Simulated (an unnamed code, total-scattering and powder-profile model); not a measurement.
# The PDF of SnH

Space group I-4m2 (no. 119), a = 3.4045 Å, c = 5.9061 Å.

| site | atom | x | y | z |
| --- | --- | --- | --- | --- |
| 2a | Sn | 0 | 0 | 0 |
| 2c | H | 0 | 1/2 | 1/4 |

A made-up structure: cell and coordinates come from a PBE relaxation of a made-up starting structure.

G(r) = 4πr[ρ(r) − ρ₀] is calculated in real space: each pair gives a Gaussian of variance (Ui + Uj)(1 − δ₂/r² + Qbroad²r²) and weight bi bj/⟨b⟩², damped by exp(−(Qdamp r)²/2) and cut at Qmax. Settings: X-ray weights (bi = Z) (H as D), Uiso Sn 0.0084, H 0.0147 Å², Qmax 18 Å⁻¹, Qdamp 0.04 Å⁻¹, Qbroad 0.02 Å⁻¹, δ₂ 2.5 Å², r up to 12.0 Å.

Predict G(r) up to 12 Å.

| maximum (Å) | G (Å⁻²) | heaviest pairs near it |
| --- | --- | --- |
| 3.39 | 5.1 | Sn–Sn 3.404 Å, 4 per Sn on average |
| 3.81 | 10.3 | Sn–Sn 3.810 Å, 8 per Sn on average |

Weights bi bj/⟨b⟩² an atom pair: Sn–Sn 3.84, Sn–H 0.08, H–H 0.00.

Further pairs under 3.3 Å, not among the heaviest above: Sn–H 2.253 Å, 4 per Sn.

Maxima of clear prominence from the shortest distance on, r in Å (G in Å⁻²): 3.39 (5.1), 3.81 (10.3), 4.82 (1.4), 6.13 (11.0), 6.81 (5.1), 7.66 (9.5), 9.14 (11.0), 9.63 (5.1), 10.35 (10.9), 11.37 (-0.8), 11.81 (-2.8).

r in Å, G in Å⁻²: 0.90 -0.6, 1.05 -0.8, 1.20 -0.8, 1.35 -1.0, 1.50 -1.1, 1.65 -1.2, 1.80 -1.4, 1.95 -1.4, 2.10 -1.4, 2.25 -1.1, 2.40 -1.6, 2.55 -1.8, 2.70 -1.9, 2.85 -2.2, 3.00 -2.0, 3.15 -1.9, 3.30 3.1, 3.45 4.4, 3.60 2.4, 3.75 8.9, 3.90 7.7, 4.05 -1.0, 4.20 -2.6, 4.35 -3.0, 4.50 -3.2, 4.65 -0.8, 4.80 1.4, 4.95 -0.3, 5.10 -3.6, 5.25 -3.5, 5.40 -3.8, 5.55 -4.0, 5.70 -3.0, 5.85 -1.4, 6.00 6.3, 6.15 10.9, 6.30 3.1, 6.45 -3.9, 6.60 -1.8, 6.75 4.2, 6.90 3.4, 7.05 -2.9, 7.20 -4.8, 7.35 -3.4, 7.50 3.3, 7.65 9.5, 7.80 4.7, 7.95 -2.1, 8.10 -5.0, 8.25 -5.5, 8.40 -5.3, 8.55 -5.7, 8.70 -5.3, 8.85 -3.1, 9.00 4.9, 9.15 10.9, 9.30 3.6, 9.45 -0.4, 9.60 4.8, 9.75 1.3, 9.90 -5.1, 10.05 -4.6, 10.20 3.5, 10.35 10.9, 10.50 3.6, 10.65 -3.1, 10.80 -3.0, 10.95 -5.6, 11.10 -5.4, 11.25 -2.1, 11.40 -0.9, 11.55 -3.4, 11.70 -3.8, 11.85 -3.0, 12.00 -4.8

Measured cost: 8.4 s on 4 threads of Intel Xeon 6975P-C (Granite Rapids), shared host (unnamed code, cell relaxation, PBE, SnH, 2 atoms, k-mesh 11×11×11, cutoff 420 eV).

[A formula made up here can match a known compound.]
